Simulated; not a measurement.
## SrMg2AsN: complex band structure

Wanted: the relaxed cell of SrMg2AsN, its band edges and its decay constants. It is built by putting As for part of the N in the SrMg2N2 structure of space group P-3m1, with the volume rescaled by atomic radii. The parent structure comes from the Materials Project.

Calculated with an electronic-structure code; PBE DFT, plane waves, PAW files, in the first sound run; inputs show where later runs differ.

Report form: the programs' logs are mostly left out.

The structure was built from a prototype and need not be the compound's stable phase.

## Step 1: Starting point

Symmetry: P3m1, No. 156, trigonal system. Conventional cell: a = 3.780 Å, b = 3.780 Å, c = 6.639 Å, α = 90.00°, β = 90.00°, γ = 120.00°. Nearest to Sr lie 3 As at 2.86 Å and 3 N at 2.86 Å. Mg has 3 As at 2.26 Å and 1 N at 2.34 Å nearest. Mg has 3 N at 2.26 Å and 1 As at 2.34 Å nearest. Nearest to N lie 4 Mg at 2.26 to 2.34 Å and 3 Sr at 2.86 Å. Nearest to As lie 4 Mg at 2.26 to 2.34 Å and 3 Sr at 2.86 Å. It derives from SrMg2N2. As for part of the N in the SrMg2N2 structure of space group P-3m1. Farther neighbours and most contacts between anions are not listed.

Coordinates:

```
Sr Mg N As
1.0
     3.78009    0.00000    0.00000
    -1.89005    3.27366    0.00000
     0.00000    0.00000    6.63949
Sr Mg N As
1 2 1 1
Direct
  0.00000 0.00000 0.50000
  0.66667 0.33333 0.86860
  0.33333 0.66667 0.13140
  0.66667 0.33333 0.22054
  0.33333 0.66667 0.77946
```

## Step 2: Cell and atoms at rest

The substituted atoms don't fit the parent's cell, so cell and atoms relax together. A small smearing keeps the run stable in case the gap closes on the way.

The input, input.yaml:

```yaml
crystal:
  lattice:
    - [3.7800920106, 0.0, 0.0]
    - [-1.8900460053, 3.2736557098, 0.0]
    - [0.0, 0.0, 6.6394915198]
  atoms:
    - { symbol: Sr, position: [0.0, 0.0, 0.5] }
    - { symbol: Mg, position: [0.6666666667, 0.3333333333, 0.868604] }
    - { symbol: Mg, position: [0.3333333333, 0.6666666667, 0.131396] }
    - { symbol: "N", position: [0.6666666667, 0.3333333333, 0.220537] }
    - { symbol: As, position: [0.3333333333, 0.6666666667, 0.779463] }
kpoints:
  mp_grid: { grid: [6, 6, 4] }
scf:
  occupations: { method: gaussian, width: 0.03 }
hamiltonian:
  xc: pbe
output:
  forces: true
  stress: true
relax:
  f_tol: 0.02
  max_steps: 60
  cell: {}
```

Started as:

```console
$ dft run input.yaml --threads 2 --pin off --max-ram 4096MiB --backend cpu --events-out ev --progress --plain --runs-dir out
```

Elapsed: 26 s, on 2 threads of Arm Neoverse V2, shared host; peak memory 0.38 GiB.

Relaxation path:

```
step  energy less that of the first step (eV)  largest force component (eV/Å)  pressure (GPa)  volume (Å³)
   1                                   0.0000                          3.0731           23.47        82.16
   2                                  -1.4223                          2.1705           11.02        88.64
   3                                  -1.9151                          0.8631            2.97        95.65
   4                                  -1.9984                          0.2810            0.17        98.99
   5                                  -2.0070                          0.1059           -0.04        99.21
   6                                  -2.0080                          0.0285           -0.08        99.33
   7                                  -2.0083                          0.0064           -0.03        99.25
  8*                                  -2.0376                          0.0071            0.35        99.25
   9                                  -2.0379                          0.0126            0.06        99.77
  10                                  -2.0379                          0.0025            0.00        99.84
 11*                                  -2.0382                          0.0025            0.00        99.84
```

Relaxation steps marked * repeat the geometry before them on a plane-wave basis chosen anew for their cell, so energy and pressure can jump there.

The run keeps the 6 symmetry operations that it works with, so distortions that break them were not tested.

```
conventional cell, symmetrised  before  after   change
                         a (Å)   3.780  4.086   +8.1 %
                         b (Å)   3.780  4.086   +8.1 %
                         c (Å)   6.639  6.904   +4.0 %
              volume (Å³/atom)   16.43  19.97  +21.5 %
```

The atoms that moved most (Å, as changes of fractional coordinates times the final cell):

```
atom     dx     dy      dz  length
 Mg2  0.000  0.000   0.247   0.247
 Sr1  0.000  0.000  -0.193   0.193
 As5  0.000  0.000  -0.157   0.157
 Mg3  0.000  0.000   0.115   0.115
  N4  0.000  0.000  -0.011   0.011
```

Final coordinates:

```xyz
5
Lattice="4.0864 0.0000 0.0000 -2.0432 3.5389 0.0000 0.0000 0.0000 6.9039" Properties=species:S:1:pos:R:3 pbc="T T T"
Sr    0.0000    0.0000    3.2585
Mg    2.0432    1.1796    6.2440
Mg    0.0000    2.3593    1.0219
N     2.0432    1.1796    1.5111
As    0.0000    2.3593    5.2241
```

This step gave:

```yaml
free_energy: -12635.1565 eV
fermi_energy: 7.957 eV
pressure: 0.003777 GPa
```

The largest force component on a free atom ends at 0.0025 eV/Å.

## Step 3: Band edges

The energy window and the wavevectors of the next steps follow from the band edges, so these are searched first, off the mesh as well.

The input, input.yaml:

```yaml
crystal:
  lattice:
    - [4.0863640766, 0.0, 0.0]
    - [-2.0431820383, 3.5388950994, 0.0]
    - [0.0, 0.0, 6.903869466]
  atoms:
    - { symbol: Sr, position: [0.0, 0.0, 0.4719855414] }
    - { symbol: Mg, position: [0.6666666667, 0.3333333333, 0.9044243109] }
    - { symbol: Mg, position: [0.3333333333, 0.6666666667, 0.1480256109] }
    - { symbol: "N", position: [0.6666666667, 0.3333333333, 0.2188772793] }
    - { symbol: As, position: [0.3333333333, 0.6666666667, 0.7566872575] }
kpoints:
  mp_grid: { grid: [8, 8, 4] }
  band_path: { path: [VBM, CBM], npoints: 30 }
scf:
  occupations: { method: fixed }
hamiltonian:
  xc: pbe
output:
  eigenvalues: true
  write_potential: true
  write_density: true
  volumetric_format: npy
```

The job ended after 12 s (2 threads; peak memory 0.37 GiB; 24 s of CPU time).

Numbers from this step:

* free energy: -12635.1619 eV
* Fermi energy: 7.881 eV
* gap on the k-mesh: 0.1433 eV
* gap on path: 0.1433 eV, by band count; negative where bands overlap
* direct gap on path: 0.1433 eV
* edge places on path: 0, 0 1/A along the path

Levels at VBM (eV): -4.10, -1.64, -1.64, -0.77, 0.00, 0.00, 0.14, 3.02, 3.68, 3.84, 3.84.

The searched edges give 0.143 eV, as on the mesh.

## Step 4: Complex bands

This step: PBE DFT, plane waves, PAW files; complex bands by layer matching along the plane's normal.

The same crystal is laid in a cell whose first two vectors span the (100) plane (indices of the standard conventional cell, whose axes can be ordered otherwise than in the bulk input). At fixed energy and wavevector in the plane the solver finds all kz, real and complex. A few wavevectors are listed, (0, 0) and (0.5, 0) in units of the plane's reciprocal vectors; the slowest state needn't be among them.

The input, input.yaml:

```yaml
crystal:
  lattice:
    - [4.086364077, 0.0, 0.0]
    - [0.0, 6.903869466, 0.0]
    - [2.043182038, 0.0, 3.538895099]
  atoms:
    - { symbol: Sr, position: [0.0, 0.4719855414, 0.0] }
    - { symbol: Mg, position: [0.6666666667, 0.9044243109, 0.6666666667] }
    - { symbol: Mg, position: [0.3333333333, 0.1480256109, 0.3333333333] }
    - { symbol: "N", position: [0.6666666667, 0.2188772793, 0.6666666667] }
    - { symbol: As, position: [0.3333333333, 0.7566872575, 0.3333333333] }
kpoints:
  mp_grid: { grid: [6, 4, 6] }
scf:
  occupations: { method: fixed }
hamiltonian:
  xc: pbe
output:
  eigenvalues: true
  transmission:
    leads: [[0, 0]]
    kpoints: [[0.0, 0.0], [0.5, 0.0]]
    e_range: [-1.0, 1.14]
    de: 0.05
```

Elapsed: 34 s, on 2 threads; peak memory 0.65 GiB.

Numbers from this step:

- free energy: -12635.1564 eV
- Fermi energy: 7.885 eV
- gap on the k-mesh: 0.1388 eV
- level to which the leads are filled: 0.06942 eV from the Fermi level
- decay constant at the filling level, zone centre: 0.0233 Å⁻¹
- decay constant at the filling level, slowest listed point: 0.0233 Å⁻¹

K parallel (0, 0); values up to 1.5 1/Å, a degenerate pair printed once or twice; energies at which all values exceed this have no row. Table of Im kz of the slowest decaying states by energy, zero at the highest filled level on the SCF mesh:

```
energy (eV)  decay 1 (Å⁻¹)  decay 2 (Å⁻¹)  decay 3 (Å⁻¹)  decay 4 (Å⁻¹)
     -1.000          0.182          0.188          0.465          0.698
     -0.900          0.193          0.465          0.707          0.709
     -0.800          0.192          0.465          0.689          0.713
     -0.700          0.176          0.465          0.669          0.718
     -0.600          0.218          0.464          0.649          0.722
     -0.500          0.213          0.278          0.463          0.630
     -0.350          0.200          0.347          0.460          0.602
     -0.250          0.192          0.381          0.456          0.584
     -0.150          0.183          0.408          0.450          0.567
     -0.050          0.173          0.431          0.442          0.551
      0.000        0.00152        0.00543          0.169          0.437
      0.050         0.0233          0.112          0.165          0.431
      0.150          0.159          0.187          0.416          0.467
      0.250          0.158          0.235          0.397          0.481
      0.350          0.162          0.271          0.375          0.493
      0.450          0.167          0.299          0.349          0.503
      0.600          0.175          0.303          0.332          0.497
      0.700          0.181          0.265          0.350          0.493
      0.800          0.185          0.218          0.365          0.488
      0.900          0.155          0.189          0.377          0.484
      1.000          0.193          0.388          0.480          0.534
      1.100          0.196          0.397          0.475          0.537
```

K parallel (0, 0). The Re kz of states that move upwards by energy, zero at the highest filled level on the SCF mesh:

```
energy (eV)  channel 1 (Å⁻¹)  channel 2 (Å⁻¹)  channel 3 (Å⁻¹)
     -1.000           -0.333           -0.224                -
     -0.950           -0.299           -0.210                -
     -0.850           -0.705           -0.238           -0.159
     -0.800           -0.650           -0.218          -0.0995
     -0.700           -0.564           -0.191                -
     -0.650           -0.527           -0.179                -
     -0.550           -0.460           -0.158                -
     -0.500           -0.429           -0.147                -
     -0.400           -0.368           -0.126                -
     -0.350           -0.337           -0.114                -
     -0.300           -0.306           -0.103                -
     -0.200           -0.241          -0.0778                -
     -0.150           -0.205          -0.0641                -
     -0.050           -0.115          -0.0318                -
      0.000                -                -                -
      0.100                -                -                -
      0.150           0.0150                -                -
      0.250           0.0615                -                -
      0.300           0.0808                -                -
      0.400            0.116                -                -
      0.450            0.133                -                -
      0.500            0.149                -                -
      0.600            0.179                -                -
      0.650            0.194                -                -
      0.750            0.223                -                -
      0.800            0.238                -                -
      0.900            0.266                -                -
      0.950            0.281                -                -
      1.050           -0.771            0.311                -
      1.100           -0.722            0.326                -
```

K parallel (0.5, 0); values up to 1.5 1/Å, a degenerate pair printed once or twice; energies at which all values exceed this have no row. Table of Im kz of the slowest decaying states by energy, zero at the highest filled level on the SCF mesh:

```
energy (eV)  decay 1 (Å⁻¹)  decay 2 (Å⁻¹)  decay 3 (Å⁻¹)  decay 4 (Å⁻¹)
     -1.000          0.306          0.391          0.940           1.13
     -0.850         0.0801          0.342          0.410          0.931
     -0.700          0.128          0.368          0.424          0.921
     -0.550          0.154          0.389          0.435          0.911
     -0.400          0.169          0.406          0.443          0.901
     -0.250          0.178          0.420          0.449          0.890
     -0.100          0.182          0.432          0.452          0.880
      0.000          0.183          0.438          0.453          0.872
      0.050          0.182          0.441          0.454          0.868
      0.200          0.178          0.449          0.454          0.857
      0.350          0.170          0.452          0.455          0.845
      0.500          0.157          0.450          0.460          0.832
      0.650          0.138          0.446          0.464          0.820
      0.800          0.108          0.441          0.466          0.807
      0.950         0.0554          0.435          0.468          0.793
      1.100          0.428          0.469          0.780          0.966
```

At the listed wavevectors the last open channel is at -0.05 eV and the next at +0.15 eV on the grid. At +0.05 eV, the grid energy nearest the filling level (the middle of the gap on the SCF mesh), the slowest state at the listed wavevectors decays with κ = 0.0233 Å⁻¹, its amplitude falling by e over 43 Å. Through 1 nm of this crystal that state's transmission falls by exp(−2 × 0.0233 Å⁻¹ × 10 Å) = 0.63.

## Step 5: Decay over the two-dimensional zone

The listed points could miss the slowest state, so one energy near mid-gap is solved on a mesh of 12×8.

input.yaml: that of step 4 with these lines changed.

```diff
@@ -19,6 +19,2 @@
   eigenvalues: true
-  transmission:
-    leads: [[0, 0]]
-    kpoints: [[0.0, 0.0], [0.5, 0.0]]
-    e_range: [-1.0, 1.14]
-    de: 0.05
+  transmission: { leads: [[0, 0]], kmesh: [12, 8], e_range: [0.07, 0.08], de: 0.05 }
```

It took 41 s on 2 threads; peak memory 0.7 GiB; 82 s of CPU time.

Numbers from this step:

- least decay constant on the mesh: 0.0245 Å⁻¹

Slowest decay constant (1/Å; 0 where a channel is open) over k1 and k2. At 0.0700 eV from the Fermi level.

Ten even steps from '_' (0.025) to '@' (0.231):
```
%%%%%%##**++--++**##%%%%
%%##%%##**==::==**##%%##
####%%@@**--..--**@@%%##
####%%@@@@++__++@@@@%%##
####%%@@**--..--**@@%%##
%%##%%##**==::==**##%%##
%%%%%%##**++--++**##%%%%
%%%%%%%%####==####%%%%%%
```
Columns: k1 (b1) from -0.5 to 0.417; rows upwards: k2 (b2) from -0.5 to 0.375.

The least value on the mesh is 0.0245 Å⁻¹ at +0.07 eV. At that energy the listed points give about 0.0229 Å⁻¹ by interpolation, so the mesh holds no clearly slower state.

## Step 6: Band edges at another level, cutoff 1350 eV

This step: PBE DFT, plane waves, JTH PAW files.

The edges again with JTH files, at the same atoms. Against that run the cutoff is 1350 eV against 420.

The input, input.yaml:

```yaml
crystal:
  lattice:
    - [4.0863640766, 0.0, 0.0]
    - [-2.0431820383, 3.5388950994, 0.0]
    - [0.0, 0.0, 6.903869466]
  atoms:
    - { symbol: Sr, position: [0.0, 0.0, 0.4719855414] }
    - { symbol: Mg, position: [0.6666666667, 0.3333333333, 0.9044243109] }
    - { symbol: Mg, position: [0.3333333333, 0.6666666667, 0.1480256109] }
    - { symbol: "N", position: [0.6666666667, 0.3333333333, 0.2188772793] }
    - { symbol: As, position: [0.3333333333, 0.6666666667, 0.7566872575] }
kpoints:
  mp_grid: { grid: [8, 8, 4] }
  band_path: { path: [VBM, CBM], npoints: 30 }
scf:
  occupations: { method: fixed }
hamiltonian:
  xc: pbe
  pseudopotentials: { kind: paw, source: jth }
output:
  eigenvalues: true
```

Run time: 57 s. Hardware: 2 threads; peak memory 0.84 GiB; 1.9 min of CPU time.

Numbers from this step:

- free energy: -12629.8400 eV
- Fermi energy: 8.207 eV
- gap on the k-mesh: 0.1413 eV
- gap on path: 0.1413 eV, by band count; negative where bands overlap
- direct gap on path: 0.1413 eV

Levels at VBM (eV): -4.10, -1.64, -1.64, -0.77, 0.00, 0.00, 0.14, 3.02, 3.68, 3.84, 3.84.

The searched edges give 0.141 eV, as on the mesh.

[end of part 1 of 2]

[Logs are printed without paths, hosts, clocks, repeated set-up lines and the standing remarks that a program may print on its own settings, such as how far it seeks lower states.]

[Hosts, paths, dates, database ids (printed as entryN), source tags and the programs' standing remarks are cut or masked in the printed files.]
